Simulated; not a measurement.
## CdF2 monolayer (1T): optical mode 2 Eu against strain, fitted and tested on a withheld row

System: CdF2 monolayer (1T), 1 Cd and 2 F in the cell. From the study “CdF2 monolayer (1T) under biaxial strain in the plane of the sheet”.

Method: DFT PBE, scalar-relativistic, plane waves, PAW; PAW set soft_1. Settings shared by all rows: cutoff 420 eV, 9×9×1 k-mesh. These are harmonic frequencies at zero temperature: anharmonic shifts, linewidths and thermal expansion are left out. The starting cell was built on a prototype and not taken from a measurement. Only the zone centre was solved, so an instability at another wavevector cannot show here. In a sheet the LO-TO splitting vanishes at the zone centre, so no such term is missing here.

Optical modes are counted from below at rest and tracked from member to member by their patterns, and modes that stay within 0.3 cm⁻¹ of each other stand once; labels, where given, are those at rest; the cell is clamped and the atoms are relaxed.

The table, with one value held back:

```
strain (%)  optical mode 2 Eu (cm⁻¹)
        -3                    269.88
        -2                         ?
        -1                    259.03
         0                    252.49
         1                    245.28
         2                    237.36
         3                    228.77
         4                    219.54
         5                    209.66
```

What optical mode 2 Eu should the row at strain = -2 % hold? Fit a suitable law to the other rows.

**Law.** A mode that keeps its pattern shifts smoothly with strain, linearly at first; a cubic holds the slope and its change. In symbols, ω = c0 + c1 x + c2 x² + c3 x³, x in %, with optical mode 2 Eu in cm⁻¹.

**Fit.** Least squares on 8 rows gives c0 = 252.501, c1 = -6.8772, c2 = -0.35263 and c3 = 0.0028987.

```
strain (%)  computed      fit  computed − fit
        -3    269.88  269.881          -0.001
        -1    259.03  259.023           0.007
         0    252.49  252.501          -0.011
         1    245.28  245.274           0.006
         2    237.36  237.359           0.001
         3    228.77  228.774          -0.004
         4    219.54  219.536           0.004
         5    209.66  209.662          -0.002
```

At zero strain the mode shifts by -6.88 cm⁻¹, or -2.72 %, for each percent of strain.

**Prediction.** At strain = -2 % the law predicts 264.822 cm⁻¹. The computed value is 264.90 cm⁻¹, 0.078 above the prediction (under 0.1 % of it). The row lies between fitted rows, so this is an interpolation. The miss is 14 times the rms residual of the fit, 0.006.

Measured cost of this study's runs, whether or not they are used above (PBE, CdF2, 3 atoms, k-mesh 9×9×1, cutoff 420 eV), all on 4 threads of Arm Neoverse V2, shared host:

| run | runs | wall time |
| --- | --- | --- |
| cell relaxation | 3 | 2.9 to 8.9 s each |
| DFPT phonons | 9 | 20 to 28 s each |
| relaxation of atoms | 8 | 3.6 to 5.1 s each |

[Logs are printed without paths, hosts, clocks, repeated set-up lines and the standing remarks that a program may print on its own settings, such as how far it seeks lower states.]

[Hosts, paths, dates, database ids (printed as entryN), source tags and the programs' standing remarks are cut or masked in the printed files.]
